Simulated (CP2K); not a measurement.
Consider malonaldehyde enol at its PBE geometry (Å).

```xyz
9

O     2.5329   -0.6616   -0.4711
C     1.4794   -0.2637    0.0312
C     0.1949   -0.3080   -0.6539
C    -0.9641    0.1331   -0.1151
O    -1.0294    0.6753    1.1337
H     1.4745    0.1579    1.0616
H     0.1699   -0.7240   -1.6596
H    -1.9086    0.0771   -0.6619
H    -1.9494    0.9139    1.3352
```

Method: CP2K XAS_TDP, all-electron GAPW, PBEh(45%), aug-cc-pVDZ, TDA, GW2X-corrected core level, no relativity.

Predict the bright core excitations at the C K edge.

Leading lines: C2 288.26 eV, C3 286.89 eV and C4 288.37 eV. The leading line of an atom is its first one with 35 % of the strongest within 2.5 eV of its lowest line over the strength cut. Core ionisation energies at this level: C3 292.20, C4 294.88 and C2 295.01 eV.

The first six lines of each atom with a strength over 0.0015:

```tsv
atom	energy (eV)	states	strength, one atom	above the computed threshold
C2 (bonded to C, O and H)	288.26	1	0.0588	
	293.14	1	0.0037	
	293.39	1	0.0114	
	293.58	1	0.0097	
	294.78	1	0.0036	
	294.80	1	0.0029	
C3 (bonded to 2 C and H)	286.89	1	0.0246	
	289.82	1	0.0277	
	289.92	1	0.0047	
	290.64	1	0.0072	
	291.74	1	0.0045	
	292.35	1	0.0057	yes
C4 (bonded to C, O and H)	288.37	1	0.0595	
	291.69	1	0.0185	
	293.09	1	0.0072	
	293.94	1	0.0016	
	294.18	1	0.0077	
	294.45	1	0.0121
```

Lines are vertical, at one geometry, with no vibrational structure. GW2X ionisation energies and lines can be off by 1 to 2 eV either way, and a good line position may hide errors that cancel. These values hold no scalar relativity, about 0.1 eV for C 1s. Rydberg lines, and the discretised continuum above threshold, depend on the basis and the box.

Measured cost: 23 s on 2 threads of Arm Neoverse V1, shared host (CP2K, core-level spectrum, PBEh(45%), all-electron, C3H4O2, 9 atoms, basis aug-cc-pVDZ).

[Banner, clock and machine lines of the logs are left out without a mark of their own.]

[Logs are printed without paths, hosts, clocks, repeated set-up lines and the standing remarks that a program may print on its own settings, such as how far it seeks lower states.]

[Hosts, paths, dates, database ids (printed as entryN), source tags and the programs' standing remarks are cut or masked in the printed files.]
